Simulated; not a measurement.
# Liquid hydrogen fluoride at 273 K (116 atoms): cost and accuracy of settings, part 2 of 2

Aim: see how far forces, energy, pressure and gap of liquid hydrogen fluoride at 273 K (116 atoms) move when the settings change, and what each change costs. A setting counts as converged where the r.m.s. difference of forces stays under 1 % of the r.m.s. force.

Kohn-Sham DFT, PBE, PAW (set soft_2), plane waves.

The cell: 58 F and 58 H. The starting topology of bonds comes from the classical model. Only the Γ point is sampled, in a cell whose shortest periodic width is 12 Å.

So far. Step 7 (Functional RPBE): Forces differ from the reference by 96 meV/Å r.m.s., 13 % of their size; the pressure by +0.64 GPa and the gap by -0.13 eV. Step 8 (Other settings): The program set the tetrahedra aside and kept another filling, so they aren't tested. Forces differ from the reference by 67 meV/Å r.m.s., 9.3 % of their size.

## (10) The reference in detail (continued)

Electrostatic potential energy in the ab plane at fractional z = 0.218, with atoms of F and H within 0.2 Å of it. With pseudopotentials it is smooth inside the atoms' cores, unlike the true potential.

Ten even steps from '0' (-38 eV) to '9' (4 eV), each cell a mean:
```
99999999999999999999999999999999999
99889999999999999999999999999999999
98414999999999999999987799999999999
98302899999999999999866899999999999
99878999999999999999757899999999999
99999999999999999963479999999999999
99999999999999999710069999999999999
99999999888999999963589999999999999
99999998515899999999999999999999999
99999998635899999999999999999999999
99999999988999997888775577464369899
12799999999999820043000024110016332
00689999999999710057541148774367430
56888999999998766799999999999999997
99999999999999889999999999999999999
99999999999998899999788899999999999
99999999999987899994027899999999999
99999999999989999997468999999998889
99999999999999999999999999999997227
99999999999999999999999999999998558
99999999999999999999999999999999999
99999999999999999999999999999999999
99999999999999999999999999999999999
99999999999999999999999999999999999
```
Columns run along a (12.4 Å; values clipped at the 3rd and 97th percentile), rows up along b (12.4 Å). Atoms in or near the plane, at fractional coordinates: F at (0.83, 0.51), H at (0.75, 0.52), F at (0.01, 0.48), H at (0.93, 0.49), H at (0.26, 0.62), F at (0.56, 0.72), H at (0.93, 0.21), F at (0.47, 0.49), F at (0.65, 0.50), H at (0.57, 0.51).

Mean Löwdin charges: F -0.44, H +0.49 e (they miss 0.68 % of the electrons, so they add up to more than the cell's charge). The largest share in the top eV of filled states is F p (100 % of the projected weight), and in the lowest eV of empty states H s (80 % of the projected weight).

## (11) Structure statistics

These statistics describe the geometry on which the runs were made.

Density 1.00 g/cm³, 16.58 Å³ an atom.

Pair distribution functions g(r), in bins of 0.1 Å:

```csv
r (Å),total,F-F,F-H,H-H
0.85,0.00,0.00,0.00,0.00
0.95,14.10,0.00,28.10,0.00
1.05,0.22,0.00,0.43,0.00
1.15,0.00,0.00,0.00,0.00
1.25,1.43,0.00,2.87,0.00
1.35,3.36,0.00,6.72,0.00
1.45,1.44,0.00,2.88,0.00
1.55,0.67,0.00,1.34,0.00
1.65,0.09,0.00,0.17,0.00
1.75,0.00,0.00,0.00,0.00
1.85,0.00,0.00,0.00,0.00
1.95,0.06,0.00,0.00,0.23
2.05,0.11,0.00,0.00,0.43
2.15,0.44,0.39,0.00,1.36
2.25,2.20,4.11,0.00,4.69
2.35,1.82,4.14,0.17,2.82
2.45,0.46,1.06,0.00,0.76
2.55,0.32,0.56,0.14,0.42
2.65,0.52,0.25,0.71,0.39
2.75,0.51,0.96,0.42,0.24
2.85,0.45,0.44,0.44,0.46
2.95,0.81,0.73,0.88,0.73
3.05,0.97,0.59,1.27,0.77
3.15,1.62,1.10,2.01,1.37
3.25,1.14,0.86,1.47,0.78
3.35,0.93,0.97,1.13,0.48
3.45,1.14,0.53,1.60,0.84
3.55,1.03,0.80,1.23,0.86
3.65,1.08,0.89,1.33,0.75
3.75,1.13,0.97,1.23,1.10
3.85,1.17,1.22,1.23,0.99
3.95,1.09,1.11,1.11,1.05
4.05,0.94,0.73,0.97,1.11
4.15,1.06,1.16,0.79,1.48
4.25,1.12,1.21,0.76,1.76
4.35,1.26,1.59,0.96,1.54
4.45,1.20,1.56,0.96,1.33
4.55,0.91,1.14,0.75,1.01
4.65,1.00,1.18,0.99,0.84
4.75,0.81,0.81,0.89,0.64
4.85,0.90,1.01,0.93,0.73
4.95,0.84,0.67,0.91,0.89
5.05,1.03,1.04,1.20,0.68
5.15,0.97,0.82,1.05,0.97
```

A closer look about F113, whose charge lies farthest from its element's mean: 9 atoms, nearest first, numbered in the order of the input, with positions taken from that point.

```csv
atom,x,y,z,distance (Å),Löwdin charge (e),Fx,Fy,Fz (eV/Å)
F113,0.00,0.00,0.00,0.00,-0.48,0.94,-0.02,-0.98
H114,-0.63,-0.05,0.71,0.95,0.50,-0.42,0.02,0.58
H54,1.14,0.47,-1.06,1.62,0.51,-0.69,-0.40,0.93
F33,-1.58,-0.19,1.73,2.35,-0.47,0.54,0.05,-1.38
F53,1.44,0.55,-1.94,2.48,-0.41,0.13,0.58,-0.32
H112,-0.28,2.91,0.01,2.92,0.49,-0.34,0.14,-0.68
F111,0.21,2.96,0.83,3.08,-0.44,1.33,-0.27,1.55
F29,-0.52,2.94,-1.28,3.25,-0.44,-0.42,-0.21,-1.74
H34,-2.20,-0.24,2.47,3.32,0.49,0.13,-0.09,0.10
```

## (12) Results

- free energy per atom: -412.2049 eV/atom
- pressure: 3.839 GPa
- r.m.s. force component: 0.7221 eV/Å
- gap (highest filled to lowest empty level): 7.176 eV
- wall time of the 5 DFT runs: 6.1 min

What this shows: No finished run tests a higher cutoff or a denser k-mesh on its own, so convergence there is open. Of the numerical variants, support functions medium (2.3 %) and cutoff 200 eV (164 %) lie over 1 %. The change to functional RPBE moves the forces by 96 meV/Å r.m.s. (13 %). At 116 atoms the run with support functions medium takes roughly 9.2 times the time of plane waves (whose run also made extra analyses, so the like-for-like ratio is larger), in 11 SCF cycles against 9. In energy the support functions at preset levels lie below plane waves at 420 eV. Their grid holds more waves than that cutoff, so part of the difference is likely the reference's own basis error.

The highest filled and lowest empty levels differ by 7.18 eV (at Γ alone); a semilocal functional tends to put such gaps too low. In a disordered cell it changes from sample to sample and from frame to frame.

**Limits.** The force components of 0.72 eV/Å r.m.s. reflect the temperature of the frame as well as the gap between the generating potential and DFT. The pressure of 3.8 GPa is that of one thermal frame, in which the classical model's bond lengths enter as well as the volume, without the kinetic term and with the strain of bonds inside molecules. Charged cells carry a uniform neutralising background, with no correction for images.

Against the measurements quoted at the start:

```csv
quantity,measured,this cell,difference,method of the measurement
nearest F–H distance,0.958 Å,0.96 Å,+0.2 %,neutron diffraction
nearest F–F distance,2.56 Å,2.31 Å,-9.8 %,neutron diffraction
```

The cell differs from the measured distances by up to 9.8 %. Distances of this cell are positions of the first main peak of g(r), or bond means where the peak is narrow; means over all bonds within a cutoff lie farther out for broad shells. The network comes from the model that made the cell; DFT did not move the atoms, so distances and counts test that model.

Measured cost of this study's runs, whether or not they are used above (HF, 116 atoms, k-mesh 1×1×1), all on 4 threads of AMD EPYC 9R45 (Zen 5), shared host:

| run | level | charge | cutoff | wall time |
| --- | --- | --- | --- | --- |
| SCF and DOS | PBE | 0 | 420 eV | 9.5 s |
| SCF and DOS (altered settings) | PBE | 0 | 200 eV | 3.8 s |
| SCF and DOS | PBE, medium-accuracy support functions | 0 | 631 eV | 87 s |
| SCF and DOS | RPBE | 0 | 420 eV | 9.2 s |
| SCF and DOS | PBE | +1 | 420 eV | 4.2 min |

[Logs are printed without paths, hosts, clocks, repeated set-up lines and the standing remarks that a program may print on its own settings, such as how far it seeks lower states.]

[Hosts, paths, dates, database ids (printed as entryN), source tags and the programs' standing remarks are cut or masked in the printed files.]
